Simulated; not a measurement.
## Y on W(100): change of the work function

Wanted: Δφ(θ) for Y/W(100), starting from the hollow site.

Main program and level: unnamed code; plane-wave DFT, PBE, built-in PAW, in the first sound run; inputs show where later runs differ.

Most raw output is cut from this account.

## (1) The structure

The cell holds 5 atoms: 5 W. Its edges and angles: a = 3.160 Å, b = 3.160 Å, c = 24.320 Å, α = 90.0°, β = 90.0°, γ = 90.0°. Vacuum lies along c.

## (2) The clean slab

The bare slab comes first, as the zero from which every change is counted. The two lowest layers are held at bulk places and the upper ones relax. The dipole correction removes the false field that a one-sided slab makes across the periodic vacuum, so each face gets a flat vacuum level of its own.

Input file input.yaml:

```yaml
crystal:
  lattice:
    - [3.16, 0.0, 0.0]
    - [0.0, 3.16, 0.0]
    - [0.0, 0.0, 24.32]
  atoms:
    - { symbol: W, position: [0.0, 0.0, 0.3700657895] }
    - { symbol: W, position: [0.5, 0.5, 0.4350328947] }
    - { symbol: W, position: [0.0, 0.0, 0.5] }
    - { symbol: W, position: [0.5, 0.5, 0.5649671053] }
    - { symbol: W, position: [0.0, 0.0, 0.6299342105] }
kpoints:
  mp_grid: { grid: [10, 10, 1] }
hamiltonian:
  xc: pbe
scf:
  occupations: { method: fermi_dirac, width: 0.1 }
  convergence: { dr2_threshold: 1.0e-08 }
efield:
  axis: 3
  dipole_correction: true
  ramp_position: 0.97
  ramp_width: 0.06
relax:
  f_tol: 0.02
  max_steps: 60
  constraints: [{ sites: [0, 1] }]
output:
  write_potential: true
  write_density: true
  volumetric_format: npy
```

The run is started by

```sh
$ dft run input.yaml --threads 4 --pin off --max-ram 12288MiB --backend cpu --events-out ev --progress --plain --runs-dir out
```

Wall time 25 s (4 threads of Intel Xeon Platinum 8259CL at 2.50GHz (Skylake/Cascade Lake), shared host); peak memory 0.69 GiB; 94 s of CPU time.

Step by step:

```
step  energy less that of the first step (eV)  largest force component (eV/Å)
   1                                   0.0000                          1.6387
   2                                   0.2072                          2.8808
   3                                  -0.1200                          0.1109
   4                                  -0.1207                          0.0114
```

Relaxation step 2 was tried and not accepted.

Forces are held to the 8 operations that the run works with; a distortion that breaks them can't arise in this run.

The atoms that moved most (Å):

```
atom     dx     dy      dz  length
  W5  0.000  0.000  -0.094   0.094
  W4  0.000  0.000   0.060   0.060
```

Final coordinates:

```xyz
5
Lattice="3.1600 0.0000 0.0000 0.0000 3.1600 0.0000 0.0000 0.0000 24.3200" Properties=species:S:1:pos:R:3
W     0.0000    0.0000    9.0000
W     1.5800    1.5800   10.5800
W     0.0000    0.0000   12.1569
W     1.5800    1.5800   13.8002
W     0.0000    0.0000   15.2259
```

This step gave:

* energy at zero smearing: -51918.9410 eV
* work function, upper face: 4.140 eV
* work function, lower face: 4.249 eV
* dipole along the normal: 0.006030 e·Å
* step between the vacuum levels: -0.1093 eV

Running mean over 1.58 Å of the planar mean; the ramp of the sawtooth is left out. Electron's electrostatic potential energy less the Fermi level against z:

z (Å), electron's electrostatic potential energy less the Fermi level (eV) and a bar from the least value:
```
      3.0        4.2 ##############################
      3.5        4.2 ##############################
      4.0        4.2 ##############################
      4.5        4.2 ##############################
      5.0        4.2 ##############################
      5.5        4.2 ##############################
      6.0        4.2 ##############################
      6.5        4.0 ##############################
      7.0        3.4 #############################
      7.5        1.7 ##########################
      8.0       -2.6 ###################
      8.5       -8.0 ##########
      9.0      -11.3 ####
      9.5      -12.1 ###
     10.0      -12.3 ###
     10.5      -12.5 ##
     11.0      -12.7 ##
     11.5      -12.7 ##
     12.0      -12.6 ##
     12.5      -12.2 ###
     13.0      -12.0 ###
     13.5      -12.4 ##
     14.0      -13.4 #
     14.5      -13.9 
     15.0      -13.0 ##
     15.5      -10.1 ######
     16.0       -5.1 ###############
     16.5        0.1 #######################
     17.0        2.8 ############################
     17.5        3.7 #############################
     18.0        4.0 ##############################
     18.5        4.1 ##############################
     19.0        4.1 ##############################
     19.5        4.1 ##############################
     20.0        4.1 ##############################
     20.5        4.1 ##############################
     21.0        4.1 ##############################
```

The relaxation took 4 steps and lowered the energy by 0.12 eV; the largest force on the free atoms ends at 0.011 eV/Å.

The work function of the upper face is 4.14 eV.

## (3) Adsorbate added, coverage 0.25 ML

System of this step: YW20 (Y/W(100)). The cell holds 21 atoms: 20 W and 1 Y. Cell: a = 6.320 Å, b = 6.320 Å, c = 27.170 Å, α = 90.0°, β = 90.0°, γ = 90.0°. Vacuum lies along c.

The clean slab as it ended is repeated in the plane and the adsorbate is set on one face; the cell's size fixes the coverage, and the k-mesh shrinks with it to keep the sampling density about even. Adsorbate and upper layers relax, since the dipole depends on the height.

Input file input.yaml:

```yaml
crystal:
  lattice:
    - [6.32, 0.0, 0.0]
    - [0.0, 6.32, 0.0]
    - [0.0, 0.0, 27.1699701898]
  atoms:
    - { symbol: W, position: [0.0, 0.0, 0.3312480631] }
    - { symbol: W, position: [0.25, 0.25, 0.3894005008] }
    - { symbol: W, position: [0.0, 0.0, 0.4474402935] }
    - { symbol: W, position: [0.25, 0.25, 0.5079214076] }
    - { symbol: W, position: [0.0, 0.0, 0.5603940145] }
    - { symbol: W, position: [0.0, 0.5, 0.3312480631] }
    - { symbol: W, position: [0.25, 0.75, 0.3894005008] }
    - { symbol: W, position: [0.0, 0.5, 0.4474402935] }
    - { symbol: W, position: [0.25, 0.75, 0.5079214076] }
    - { symbol: W, position: [0.0, 0.5, 0.5603940145] }
    - { symbol: W, position: [0.5, 0.0, 0.3312480631] }
    - { symbol: W, position: [0.75, 0.25, 0.3894005008] }
    - { symbol: W, position: [0.5, 0.0, 0.4474402935] }
    - { symbol: W, position: [0.75, 0.25, 0.5079214076] }
    - { symbol: W, position: [0.5, 0.0, 0.5603940145] }
    - { symbol: W, position: [0.5, 0.5, 0.3312480631] }
    - { symbol: W, position: [0.75, 0.75, 0.3894005008] }
    - { symbol: W, position: [0.5, 0.5, 0.4474402935] }
    - { symbol: W, position: [0.75, 0.75, 0.5079214076] }
    - { symbol: W, position: [0.5, 0.5, 0.5603940145] }
    - { symbol: "Y", position: [0.25, 0.25, 0.6687519369] }
kpoints:
  mp_grid: { grid: [5, 5, 1] }
hamiltonian:
  xc: pbe
scf:
  occupations: { method: fermi_dirac, width: 0.1 }
  convergence: { dr2_threshold: 1.0e-08 }
efield:
  axis: 3
  dipole_correction: true
  ramp_position: 0.97
  ramp_width: 0.06
relax:
  f_tol: 0.02
  max_steps: 60
  constraints: [{ sites: [0, 1, 5, 6, 10, 11, 15, 16] }]
output:
  bader: true
  dos: { projected: true, e_range: [-8, 4] }
  write_potential: true
  write_density: true
  volumetric_format: npy
  elf: true
```

Elapsed: 8.4 min, on 4 threads; peak memory 4.1 GiB.

Step by step:

```
step  energy less that of the first step (eV)  largest force component (eV/Å)
   1                                   0.0000                          2.6225
   2                                  -0.6787                          2.7042
   3                                  -1.2291                          2.4815
   4                                  -1.6921                          1.9627
   5                                  -2.0289                          1.2591
   6                                  -2.1795                          0.4410
   7                                  -2.1892                          0.1283
   8                                  -2.1920                          0.0692
   9                                  -2.1924                          0.0102
```

The run keeps the 8 symmetry operations that it works with, so distortions that break them were not tested.

The atoms that moved most (Å):

```
atom      dx      dy      dz  length
 Y21   0.000   0.000  -1.027   1.027
 W20   0.056   0.056   0.043   0.090
 W15   0.056  -0.056   0.043   0.090
 W10  -0.056   0.056   0.043   0.090
  W5  -0.056  -0.056   0.043   0.090
 W19   0.000   0.000  -0.049   0.049
  W4   0.000   0.000   0.036   0.036
  W3   0.005   0.005   0.007   0.010
```

Final coordinates:

```xyz
21
Lattice="6.3200 0.0000 0.0000 0.0000 6.3200 0.0000 0.0000 0.0000 27.1700" Properties=species:S:1:pos:R:3
W     0.0000    0.0000    9.0000
W     1.5800    1.5800   10.5800
W     0.0049    0.0049   12.1639
W     1.5800    1.5800   13.8357
W    -0.0560   -0.0560   15.2687
W     0.0000    3.1600    9.0000
W     1.5800    4.7400   10.5800
W     0.0049    3.1551   12.1639
W     1.5800    4.7400   13.7955
W    -0.0560    3.2160   15.2687
W     3.1600    0.0000    9.0000
W     4.7400    1.5800   10.5800
W     3.1551    0.0049   12.1639
W     4.7400    1.5800   13.7955
W     3.2160   -0.0560   15.2687
W     3.1600    3.1600    9.0000
W     4.7400    4.7400   10.5800
W     3.1551    3.1551   12.1639
W     4.7400    4.7400   13.7516
W     3.2160    3.2160   15.2687
Y     1.5800    1.5800   17.1433
```

This step gave:

| Quantity | Value |
| --- | --- |
| energy at zero smearing | -211525.6387 eV |
| work function, upper face | 2.659 eV |
| work function, lower face | 4.240 eV |
| dipole along the normal | 0.3490 e·Å |
| step between the vacuum levels | -1.581 eV |

Running mean over 1.58 Å of the planar mean; the ramp of the sawtooth is left out. Electron's electrostatic potential energy less the Fermi level against z:

z (Å), electron's electrostatic potential energy less the Fermi level (eV) and a bar from the least value:
```
      3.5        4.2 ##############################
      4.0        4.2 ##############################
      4.5        4.2 ##############################
      5.0        4.2 ##############################
      5.5        4.2 ##############################
      6.0        4.1 ##############################
      6.5        4.0 ##############################
      7.0        3.4 #############################
      7.5        1.7 ##########################
      8.0       -2.6 ##################
      8.5       -8.0 #########
      9.0      -11.3 ####
      9.5      -12.1 ##
     10.0      -12.3 ##
     10.5      -12.5 ##
     11.0      -12.6 #
     11.5      -12.6 #
     12.0      -12.5 #
     12.5      -12.3 ##
     13.0      -12.1 ##
     13.5      -12.4 ##
     14.0      -13.1 #
     14.5      -13.4 
     15.0      -12.7 #
     15.5      -10.5 #####
     16.0       -6.5 ############
     16.5       -2.7 ##################
     17.0       -0.9 #####################
     17.5       -0.1 #######################
     18.0        0.9 ########################
     18.5        1.9 ##########################
     19.0        2.4 ###########################
     19.5        2.6 ###########################
     20.0        2.6 ###########################
     20.5        2.6 ###########################
     21.0        2.7 ###########################
     21.5        2.7 ###########################
     22.0        2.7 ###########################
     22.5        2.7 ###########################
     23.0        2.7 ###########################
     23.5        2.7 ###########################
     24.0        2.7 ###########################
```

The density of states has structure finer than the step of the table below, so its rows give means over 0.25 eV, whole bins alone (the curve runs from -8 to 1.98 eV). Peaks (eV: height): -4.060: 52.8, -3.790: 48.1, -3.010: 45.3, -2.770: 47.1, -2.200: 44.4, -0.600: 46.8, 1.110: 63.9.

The density of states by energy, zero at the Fermi level; means over each step:

energy (eV), density of states (states/eV a cell) and a bar:
```
    -7.75        1.9 #
    -7.50        0.9 
    -7.25        0.6 
    -7.00        1.7 #
    -6.75        4.7 ####
    -6.50        1.4 #
    -6.25        5.7 #####
    -6.00        4.8 ####
    -5.75        6.7 ######
    -5.50        8.8 ########
    -5.25       10.6 ##########
    -5.00       18.7 ##################
    -4.75       12.4 ############
    -4.50       12.9 ############
    -4.25       23.2 #######################
    -4.00       27.8 ###########################
    -3.75       21.9 #####################
    -3.50        7.3 #######
    -3.25       16.8 ################
    -3.00       26.5 ##########################
    -2.75       21.3 #####################
    -2.50       30.3 ##############################
    -2.25       30.7 ##############################
    -2.00       20.2 ###################
    -1.75       25.4 #########################
    -1.50       23.4 #######################
    -1.25       24.2 ########################
    -1.00       11.5 ###########
    -0.75       19.6 ###################
    -0.50       25.5 #########################
    -0.25       20.9 ####################
     0.00       26.9 ##########################
     0.25       17.4 #################
     0.50       15.2 ###############
     0.75       18.6 ##################
     1.00       26.5 ##########################
     1.25       24.4 ########################
     1.50       27.3 ###########################
     1.75       27.1 ##########################
```

Projected DOS per atom over height of the atomic layer and energy from the Fermi level. Layers: W4 W4 W4 W4 W4 Y from below.

Values in states/eV, 22 rows by 6 columns, each cell a mean:
```
1.55 1.19 1.06 1.01 0.74 2.02
1.78 0.95 1.19 0.76 1.03 1.18
1.31 0.57 0.95 0.47 1.17 1.40
1.12 0.39 0.48 0.39 0.99 1.49
2.32 0.39 0.58 0.44 1.37 1.64
1.92 0.70 0.46 0.71 1.75 1.60
0.78 0.53 0.39 0.59 1.16 1.07
1.32 0.94 0.96 0.89 1.31 0.99
1.20 0.96 1.13 0.89 1.29 0.66
1.64 1.36 1.49 1.34 1.62 0.35
0.99 1.49 1.31 1.62 1.03 0.12
0.60 1.10 0.78 1.03 0.71 0.10
0.57 1.07 0.78 1.01 0.57 0.15
1.22 1.34 1.17 1.26 1.13 0.26
0.38 0.61 0.78 0.72 0.55 0.15
0.35 0.90 1.31 0.91 0.40 0.08
0.19 0.54 0.71 0.55 0.22 0.03
0.16 0.38 0.43 0.39 0.17 0.03
0.11 0.20 0.17 0.20 0.12 0.03
0.11 0.22 0.19 0.21 0.12 0.03
0.02 0.05 0.07 0.05 0.02 0.00
0.03 0.11 0.15 0.11 0.04 0.01
```
Columns: height of the atomic layer (Å) from 9 to 17.1 (not evenly spaced); rows upwards: energy from the Fermi level (eV) from -7.96 to 1.95.

Valence density in the ca plane at fractional y = 0.250, with atoms of W and Y within 0.2 Å of it. It is the smooth field of the valence electrons, not physical close to the nuclei.

Values in e/Å³, 9 rows by 16 columns, each cell a mean:
```
0.2 0.3 0.5 0.3 0.3 0.5 0.4 0.2 0.1 0.0 0.0 0.0 0.0 0.0 0.0 0.0
0.1 0.9 4.0 0.8 0.5 3.7 1.6 0.1 0.0 0.0 0.0 0.0 0.0 0.0 0.0 0.0
0.1 1.0 4.5 1.0 0.5 4.2 1.9 0.1 0.0 0.0 0.0 0.0 0.0 0.0 0.0 0.0
0.2 0.4 0.9 0.4 0.3 0.9 0.5 0.2 0.1 0.0 0.0 0.0 0.0 0.0 0.0 0.0
0.2 0.3 0.3 0.3 0.3 0.3 0.3 0.2 0.1 0.1 0.0 0.0 0.0 0.0 0.0 0.0
0.1 0.5 1.9 0.5 0.3 1.7 0.8 0.2 0.9 1.1 0.1 0.0 0.0 0.0 0.0 0.0
0.1 1.2 4.9 1.1 0.5 4.4 2.4 0.2 2.3 2.7 0.1 0.0 0.0 0.0 0.0 0.0
0.1 0.6 2.8 0.6 0.4 2.5 1.2 0.2 1.3 1.6 0.1 0.0 0.0 0.0 0.0 0.0
0.2 0.3 0.3 0.3 0.3 0.3 0.3 0.2 0.2 0.1 0.0 0.0 0.0 0.0 0.0 0.0
```
Columns run along c (16.0 Å, from fractional 0.30 to 0.89 of the cell), rows up along a (6.3 Å). Atoms in or near the plane, at fractional coordinates: W at (0.39, 0.25), W at (0.51, 0.25), W at (0.39, 0.75), W at (0.51, 0.75), Y at (0.63, 0.25).

ELF in the ca plane at fractional y = 0.250, with atoms of W and Y within 0.2 Å of it. It is the smooth field of the valence electrons, not physical close to the nuclei.

Ten even steps from '0' (0.00) to '9' (0.83), each cell a mean:
```
44555322455555323455456643211110000000000000
45553333345553333345444544221100000000000000
45533677534534777534433332210000000000000000
44424734723424725622432221100000000000000000
44423735723424735622432221100000000000000000
45533677534533777534433332210000000000000000
45553233345553333345444544221100000000000000
44555323455555323455456643211110000000000000
44555434555455434555565421111111000000000000
44554212355554212355553233210011100000000000
45543455435543465435532699841001100000000000
44423766723424767623415999972000100000000000
44424713722424723722316966982000000000000000
44433767623424767623425999971000100000000000
45543455435543455335532689841001100000000000
44554212355554212355553233210011100000000000
44555434555455434555565421111111000000000000
```
Columns run along c (16.0 Å, from fractional 0.30 to 0.89 of the cell), rows up along a (6.3 Å). Atoms in or near the plane, at fractional coordinates: W at (0.39, 0.25), W at (0.51, 0.25), W at (0.39, 0.75), W at (0.51, 0.75), Y at (0.63, 0.25).

Electrostatic potential energy in the ca plane at fractional y = 0.250, with atoms of W and Y within 0.2 Å of it. With pseudopotentials it is smooth inside the atoms' cores, unlike the true potential.

Values in eV, 9 rows by 16 columns, each cell a mean:
```
  6   3  -6   3   4  -5   2   7   8   7   7   7   8   8   8   8
  8 -10 -49 -10  -2 -46 -20   8   9   9   8   8   8   8   8   8
  8 -13 -55 -13  -4 -52 -25   8   9   9   8   8   8   8   8   8
  6   2 -14   1   4 -12  -1   7   8   8   7   8   8   8   8   8
  5   5   3   5   5   3   5   6   5   3   6   7   7   8   8   8
  7  -2 -27  -2   3 -24  -9   5 -15 -20   2   6   7   8   8   8
  8 -15 -58 -15  -3 -54 -30   3 -39 -45  -1   6   7   8   8   8
  7  -5 -38  -5   1 -34 -15   5 -22 -28   2   6   7   8   8   8
  5   5   1   4   5   1   4   6   3   1   5   7   7   8   8   8
```
Columns run along c (16.0 Å, from fractional 0.30 to 0.89 of the cell; values clipped at the 3rd and 97th percentile), rows up along a (6.3 Å). Atoms in or near the plane, at fractional coordinates: W at (0.39, 0.25), W at (0.51, 0.25), W at (0.39, 0.75), W at (0.51, 0.75), Y at (0.63, 0.25).

The relaxation took 9 steps and lowered the energy by 2.2 eV; the largest force on the free atoms ends at 0.010 eV/Å.

By hand: a sheet of dipoles makes a step −p/(ε₀A) in the electron's potential. With e/ε₀ = 180.95 V·Å, p = 0.3490 e·Å and A = 39.94 Å², that is −180.95 × (0.3490) / 39.94 = -1.581 eV, and the two vacuum levels of the run differ by -1.581 eV.

The covered face has 2.66 eV, -1.48 eV against the clean one; the bare back face has moved by -0.01 eV, a measure of how thin the slab is.

(Continued in part 2 of 3.)

[Logs are printed without paths, hosts, clocks, repeated set-up lines and the standing remarks that a program may print on its own settings, such as how far it seeks lower states.]

[Hosts, paths, dates, database ids (printed as entryN), source tags and the programs' standing remarks are cut or masked in the printed files.]

[Maps of the electrostatic potential energy from the program leave out the sawtooth potential of an applied field or a dipole correction, so their vacuum need not be flat; planar profiles and work functions include it.]

[The density of states shown here was stored with 400 of the rows of the run's finer table, so its peaks can read low, often by over a quarter, or be missed, and its means over a window can be off by a tenth or more.]
